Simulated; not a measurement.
# Barriers and T(E) in SiC/MgB2, part 3 of 5

Aim: where the metal's Fermi level sits in the semiconductor's gap in SiC/MgB2, and what the stack passes. The semiconductor is SiC zinc blende(111), undoped, with its far face capped by hydrogen, and the metal is MgB2 AlB2(0001), in direct contact. After relaxation the nearest pair at the metal is Mg–Si at 3.01 Å, at a slant. The common net has a side of 3.097 Å, which strains the semiconductor by +0.0 % and the metal by +0.9 %, against typed lattice constants near PBE's. The first steps treat the bulk crystals alone.

PBE DFT, plane waves, PAW files (the session's first sound run).

So far. Step 4 (Relaxing the interfaces): The largest force component on a free atom ends at 0.021 eV/Å. At one or more of this run's solves the program warned of density in the dipole ramp over its bound, where dipole, forces and levels can be off.

### 5. The contact's transmission, atomic planes in the barrier 6, gap between the electrodes 10.03 Å

This step: PBE DFT, plane waves, PAW files; ballistic transmission by layer matching between semi-infinite leads.

System of this step: SiC/MgB2. The cell holds 49 atoms: 13 C, 13 Si, 8 Mg, 14 B and 1 H. Its edges and angles: a = 3.097 Å, b = 3.097 Å, c = 87.097 Å, α = 90.0°, β = 90.0°, γ = 120.0°. Regions: left electrode, 20 atoms (10 C and 10 Si); barrier, 6 atoms (3 C and 3 Si); right electrode, 22 atoms (8 Mg and 14 B). Vacuum lies along c.

The semiconductor is one lead and the metal the other. The lead's open channels mark its band edges against the Fermi level.

The input, input.yaml:

```yaml
crystal:
  lattice:
    - [3.097, 0.0, 0.0]
    - [-1.5485, 2.6820806755, 0.0]
    - [0.0, 0.0, 87.0974358551]
  atoms:
    - { symbol: C, position: [0.66666667, 0.33333333, 0.1733690533] }
    - { symbol: Si, position: [0.0, 0.0, 0.1806265498] }
    - { symbol: C, position: [0.0, 0.0, 0.2024017384] }
    - { symbol: Si, position: [0.33333333, 0.66666667, 0.2096592349] }
    - { symbol: C, position: [0.33333333, 0.66666667, 0.2314344236] }
    - { symbol: Si, position: [0.66666667, 0.33333333, 0.2386919201] }
    - { symbol: C, position: [0.66666667, 0.33333333, 0.2604671087] }
    - { symbol: Si, position: [0.0, 0.0, 0.2677246052] }
    - { symbol: C, position: [0.0, 0.0, 0.2894997938] }
    - { symbol: Si, position: [0.33333333, 0.66666667, 0.2967572903] }
    - { symbol: C, position: [0.33333333, 0.66666667, 0.318532479] }
    - { symbol: Si, position: [0.66666667, 0.33333333, 0.3257899755] }
    - { symbol: C, position: [0.66666667, 0.33333333, 0.3475651641] }
    - { symbol: Si, position: [0.0, 0.0, 0.3548226606] }
    - { symbol: C, position: [0.0, 0.0, 0.3765978492] }
    - { symbol: Si, position: [0.33333333, 0.66666667, 0.3838553457] }
    - { symbol: C, position: [0.33333333, 0.66666667, 0.4056305343] }
    - { symbol: Si, position: [0.66666667, 0.33333333, 0.4128880308] }
    - { symbol: C, position: [0.66666667, 0.33333333, 0.4346514232] }
    - { symbol: Si, position: [0.0, 0.0, 0.4419142092] }
    - { symbol: C, position: [0.0, 0.0, 0.4636779303] }
    - { symbol: Si, position: [0.33333333, 0.66666667, 0.4709414983] }
    - { symbol: C, position: [0.33333333, 0.66666667, 0.4927112631] }
    - { symbol: Si, position: [0.66666667, 0.33333333, 0.4999541969] }
    - { symbol: C, position: [0.66666667, 0.33333333, 0.5217042485] }
    - { symbol: Si, position: [0.0, 0.0, 0.5292875275] }
    - { symbol: Mg, position: [0.33333333, 0.66666667, 0.5570749195] }
    - { symbol: B, position: [0.66666667, 0.33333333, 0.5771103094] }
    - { symbol: B, position: [0.0, 0.0, 0.5772389184] }
    - { symbol: Mg, position: [0.33333333, 0.66666667, 0.5972029525] }
    - { symbol: B, position: [0.66666667, 0.33333333, 0.6173744131] }
    - { symbol: B, position: [0.0, 0.0, 0.6173744131] }
    - { symbol: Mg, position: [0.33333333, 0.66666667, 0.6375458738] }
    - { symbol: B, position: [0.66666667, 0.33333333, 0.6577173344] }
    - { symbol: B, position: [0.0, 0.0, 0.6577173344] }
    - { symbol: Mg, position: [0.33333333, 0.66666667, 0.6778887951] }
    - { symbol: B, position: [0.66666667, 0.33333333, 0.6980602558] }
    - { symbol: B, position: [0.0, 0.0, 0.6980602558] }
    - { symbol: Mg, position: [0.33333333, 0.66666667, 0.7182317164] }
    - { symbol: B, position: [0.66666667, 0.33333333, 0.7384031771] }
    - { symbol: B, position: [0.0, 0.0, 0.7384031771] }
    - { symbol: Mg, position: [0.33333333, 0.66666667, 0.7585746377] }
    - { symbol: B, position: [0.66666667, 0.33333333, 0.7787460984] }
    - { symbol: B, position: [0.0, 0.0, 0.7787460984] }
    - { symbol: Mg, position: [0.33333333, 0.66666667, 0.7989175591] }
    - { symbol: B, position: [0.66666667, 0.33333333, 0.8190890197] }
    - { symbol: B, position: [0.0, 0.0, 0.8190890197] }
    - { symbol: Mg, position: [0.33333333, 0.66666667, 0.8392604804] }
    - { symbol: H, position: [0.66666667, 0.33333333, 0.1607395196] }
kpoints:
  mp_grid: { grid: [12, 12, 1] }
scf:
  occupations: { method: fermi_dirac, width: 0.1 }
  max_iter: 150
hamiltonian:
  xc: pbe
efield:
  axis: 3
  dipole_correction: true
output:
  transmission:
    kmesh: [18, 18]
    e_range: [-2.5, 2.5]
    de: 0.05
    leads: [[8, 10], [36, 39]]
  dos: { projected: true, e_range: [-6, 5], de: 0.05 }
  write_potential: true
  write_density: true
  volumetric_format: npy
  elf: true
```

On the command line:

```
> dft run input.yaml --threads 4 --pin off --max-ram 12288MiB --backend cpu --events-out ev --progress --plain --runs-dir out
```

Numbers of over 12 decimals in the logs are rounded to 6 here.

Log:

```text
[...]
Crystal: 49 atoms, lattice volume = 723.466 Å³
Basis set: ecut = 420 eV, 14067 PW (Γ)
Bands: 163, of which v1, the nominal top of the filled ones, is band 114 counted from 1 (113 counted from 0)
Symmetry: 6 space group operations
[...]
k-points: 19 of 144 (time reversal used)
[...]
SCF iter   1: F=—  HF=-29124.187660 eV  |F-HF|=—  |Δ(HF+E_count)|=         —  Δρ=2.84e-3  dr2=3.20e0  ethr=1.77e-3  p=-0.079 e·Å  D=-1.99e-2 V/Å  ΔV_dip=1.73 eV  dr2_dipole=7.86e-1  V_vac-E_F(+/−)=3.72/1.99 eV  ⟨swp⟩=8.2  Hψ=16053  notcnv=0  defer=361
[...]
SCF iter  14: F=-29124.085695 eV  HF=-29124.085695 eV  |F-HF|=9.78e-8  |Δ(HF+E_count)|=   9.11e-9  Δρ=1.36e-6  dr2=8.43e-8  ethr=4.41e-11  p=-0.025 e·Å  D=-6.32e-3 V/Å  ΔV_dip=0.55 eV  dr2_dipole=2.87e-8  V_vac-E_F(+/−)=4.25/3.70 eV  ⟨swp⟩=22.3  Hψ=18906  notcnv=0
SCF 1 converged in 14 iterations: F = -29124.085695 eV  dr2 = 8.43e-8
[...]
transmission: 203 of 1998 steps passed
transmission: 403 of 1998 steps passed
[...]
transmission: 1998 of 1998 steps passed
WARN: The output density's exchange-correlation potential varies sharply where the density is thin. Do not read a vacuum level from v_tot or v_xc, or from such a field of the output density. On a cell that repeats whose density bears no net charge and no dipole along the vacuum's axis use v_es (v_loc + v_h of the components); under efield.dipole_correction with no amplitude use v_es + v_field, which holds any externa [...]
SCF converged after 14 iterations
Free energy (F): -29124.085695 eV
[...]
Internal energy: -29123.896813 eV  (E = F + TS)
E sigma→0 (E₀):  -29123.991254 eV
Entropy (-TS):   -0.188882 eV (-3.855 meV/atom)
Fermi energy:    5.245475 eV
Dipole field:    D = -0.006441 V/Å  (p = -0.025750 e·Å, saw-weighted, corrected)
Work function:   Φ+ = 4.2542 eV   Φ− = 3.6933 eV
[...]
--- Band table (eV; the first three rows and the last of 19) ---
  k-point 0: bands = [... 110 lower, 5.9158, 5.9158, 5.9677, 5.9677, 7.3393, 7.9482, 8.2205, 8.5640, ... 45 higher]
  k-point 1: bands = [... 110 lower, 5.4570, 5.5486, 5.6245, 5.6748, 7.4397, 8.0440, 8.3449, 8.6635, ... 45 higher]
  k-point 2: bands = [... 110 lower, 4.8278, 4.9152, 4.9869, 5.0345, 7.7399, 8.3108, 8.6991, 8.9373, ... 45 higher]
  k-point 18: bands = [... 110 lower, 4.0710, 4.4131, 4.6522, 4.9401, 5.3548, 5.5453, 6.1005, 6.2256, ... 45 higher]
--- Transmission ---
  basis      : 73 plane waves across, 54 finite elements along
  points     : 37, standing for a mesh of 18 x 18
  energies   : 101 from -2.500000 to 2.500000 eV about the Fermi level, 0.050000 eV apart; the leads are filled to 0.000000 eV, and channels, transmission and decay are at 0.000000 eV
  crystal 0  : C1Si1, at the sites [8, 10], period 2.5287 Å, over 31.61 Å; its Hamiltonian steps by up to 12.3 meV
    offset         : up to 0.0000 Å between an atom of the period and one for which it stands
    channels       : 0.000000e0 a spin
    conductance    : none, the energies end too early or step too widely for 300 K: set another output.transmission.e_range or a lower de, or, where they end at an eighth of basis.ecutwfc, a higher one
    slowest decay  : 0.1530 /Å at (0.0000, 0.0000)
  crystal 1  : B2Mg1, at the sites [36, 39], period 3.5138 Å, over 22.25 Å; its Hamiltonian steps by up to 18.0 meV
[...]
channels       : 7.901235e-1 a spin
[...]
slowest decay  : 0.1123 /Å at (0.3333, 0.1111)
  junction   : crystal 0 to crystal 1, 31.54 to 59.34 Å
    transmission   : 0.000000e0 a spin
[...]
```

Wall time 2.8 min (4 threads of Intel Xeon Platinum 8488C (Sapphire Rapids), shared host); peak memory 4 GiB.

Reading the cycles: dr2 is the Hartree energy of the density residual (eV), the measure of convergence; HF is the Harris–Foulkes estimate of the energy, which meets the free energy F at convergence.

Numbers from this step:

- free energy: -29124.0857 eV
- Fermi energy: 5.245 eV
- level to which the leads are filled: 0 eV from the Fermi level
- transmission at the Fermi level (a spin, zone mean): 0
- channels of the lower lead: 0
- channels of the upper lead: 0.7901
- potential step in the lower lead: 12.3 meV
- potential step in the upper lead: 18 meV
- work function, upper face: 4.254 eV
- work function, lower face: 3.693 eV
- dipole moment: -0.02575 e·Å
- dipole field: -0.006441 V/Å

One spin. The transmission, zone mean by energy, zero at the Fermi level:

energy (eV), transmission, zone mean and a bar:
```
   -2.400      0.329 ##############################
   -2.200      0.294 ###########################
   -2.000      0.249 #######################
   -1.800      0.210 ###################
   -1.600      0.148 #############
   -1.400      0.082 #######
   -1.200      0.025 ##
   -1.000      0.001 
   -0.800      0.000 
   -0.600      0.005 
   -0.400      0.000 
   -0.200      0.000 
    0.000      0.000 
    0.200      0.000 
    0.400      0.000 
    0.600      0.000 
    0.800      0.000 
    1.000      0.000 
    1.200      0.014 #
    1.400      0.059 #####
    1.600      0.120 ###########
    1.800      0.166 ###############
    2.000      0.234 #####################
    2.200      0.259 ########################
    2.300      0.272 #########################
    2.400      0.264 ########################
```

One spin. Table of open channels, zone mean by energy, zero at the Fermi level:

| energy (eV) | lower lead | upper lead |
| --- | --- | --- |
| -2.50 | 1.63 | 1.08 |
| -2.35 | 1.67 | 1.05 |
| -2.25 | 1.69 | 1.06 |
| -2.10 | 1.52 | 0.926 |
| -1.95 | 1.47 | 0.981 |
| -1.80 | 1.35 | 0.948 |
| -1.70 | 1.32 | 0.910 |
| -1.55 | 1.13 | 0.873 |
| -1.40 | 0.935 | 0.836 |
| -1.30 | 0.75 | 0.818 |
| -1.15 | 0.620 | 0.827 |
| -1.00 | 0.472 | 0.827 |
| -0.90 | 0.398 | 0.846 |
| -0.75 | 0.287 | 0.920 |
| -0.60 | 0.157 | 0.790 |
| -0.45 | 0 | 0.827 |
| -0.35 | 0 | 0.827 |
| -0.20 | 0 | 0.827 |
| -0.05 | 0 | 0.772 |
| 0.00 | 0 | 0.790 |
| 0.05 | 0 | 0.790 |
| 0.20 | 0 | 0.753 |
| 0.35 | 0 | 0.651 |
| 0.45 | 0 | 0.657 |
| 0.60 | 0 | 0.657 |
| 0.75 | 0 | 0.577 |
| 0.90 | 0 | 0.596 |
| 1.00 | 0.00926 | 0.596 |
| 1.15 | 0.0648 | 0.577 |
| 1.30 | 0.0648 | 0.577 |
| 1.40 | 0.120 | 0.596 |
| 1.55 | 0.139 | 0.596 |
| 1.70 | 0.176 | 0.633 |
| 1.80 | 0.176 | 0.633 |
| 1.95 | 0.213 | 0.698 |
| 2.10 | 0.306 | 0.716 |
| 2.25 | 0.343 | 0.772 |
| 2.35 | 0.343 | 0.772 |
| 2.50 | 0.398 | 0.827 |

Projected DOS an atom over height of the atomic layer and energy from the Fermi level. Layers: H C Si C Si C Si C Si C Si C Si C Si C Si C Si C Si C Si C Si C Si Mg B2 Mg B2 Mg B2 Mg B2 Mg B2 Mg B2 Mg B2 Mg; projections on atoms miss part of the total, and the computed bands can run out at the top of the range; a column is the mean of 3 neighbouring layers, the last of those left over.

Ten even steps from '0' (0.000 states/eV) to '9' (0.641 states/eV), each cell a mean:
```
44545454422222
34545443412221
22222222321112
22212122311111
01111111222111
01111111211111
00000000111012
00000000011011
00000000011011
00000000013133
00000000223233
12121213634243
35353635524242
49696969525253
59696969636363
59797979635253
59797979725253
49786878624242
57565656624242
55565646523232
65555545423132
23343433313132
```
Columns: height of the atomic layer (Å) from 14.9 to 71.3 (not evenly spaced); rows upwards: energy from the Fermi level (eV) from -6 to 5.

Valence density in the ca plane at fractional y = 0.333, with atoms of C and Si and B and H within 0.2 Å of it. It is the smooth field of the valence electrons, not physical close to the nuclei.

Ten even steps from '0' (0.0 e/Å³) to '9' (1.8 e/Å³), each cell a mean:
```
00000000000000000012344210011110001222112344
00000000000000000145797310000000001111135797
00000000000000000399998410000000001100246998
00000000000000000135687310000000001211134786
00000000000000000001244210011110011222112343
00000000000000000000122111123321112221100122
00000000000000000000011111124431112221000011
00000000000000000000122111123321111221101122
```
Columns run along c (16.0 Å, from fractional 0.09 to 0.27 of the cell), rows up along a (3.1 Å). Atoms in or near the plane, at fractional coordinates: C at (0.17, 0.67), Si at (0.24, 0.67), C at (0.26, 0.67), H at (0.16, 0.67).

Electrostatic potential energy in the ca plane at fractional y = 0.333, with atoms of C and Si and B and H within 0.2 Å of it. With pseudopotentials it is smooth inside the atoms' cores, unlike the true potential.

Ten even steps from '0' (-42 eV) to '9' (9 eV), each cell a mean:
```
99999999999999999999999878899999889998644789
99999999999999999999756104899999999997200376
99999999999999999998304002899999999986000164
99999999999999999999877215899999999997200377
99999999999999999999999888899999889998755789
99999999999999999999999987789988778999888999
99999999999999999999999987789987778999899999
99999999999999999999999987789998778999888999
```
Columns run along c (16.0 Å, from fractional 0.08 to 0.26 of the cell; values clipped at the 3rd and 97th percentile), rows up along a (3.1 Å). Atoms in or near the plane, at fractional coordinates: C at (0.17, 0.67), Si at (0.24, 0.67), H at (0.16, 0.67).

ELF in the ca plane at fractional y = 0.333, with atoms of C and Si and B and H within 0.2 Å of it. It is the smooth field of the valence electrons, not physical close to the nuclei.

Ten even steps from '0' (0.00 × 1e-1) to '9' (9.95 × 1e-1), each cell a mean:
```
00000000000000136776688731134542125775356788
00000000000001379998646630001110013321488646
00000000000001589999504630000000012123498404
00000000000000379998657730001110014432488657
00000000000000025665688731135542135775346788
00000000000000000012466533468874245776212466
00000000000000000000234324578974345665200234
00000000000000000112467533467863235776212467
```
Columns run along c (16.0 Å, from fractional 0.09 to 0.27 of the cell), rows up along a (3.1 Å). Atoms in or near the plane, at fractional coordinates: C at (0.17, 0.67), Si at (0.24, 0.67), C at (0.26, 0.67), H at (0.16, 0.67).

The semiconductor's channels close between -0.50 and +0.95 eV. In the worse lead the potential repeats within 18 meV, which the program lets pass.

[end of part 3 of 5]

[Logs are printed without paths, hosts, clocks, repeated set-up lines and the standing remarks that a program may print on its own settings, such as how far it seeks lower states.]

[Hosts, paths, dates, database ids (printed as entryN), source tags and the programs' standing remarks are cut or masked in the printed files.]
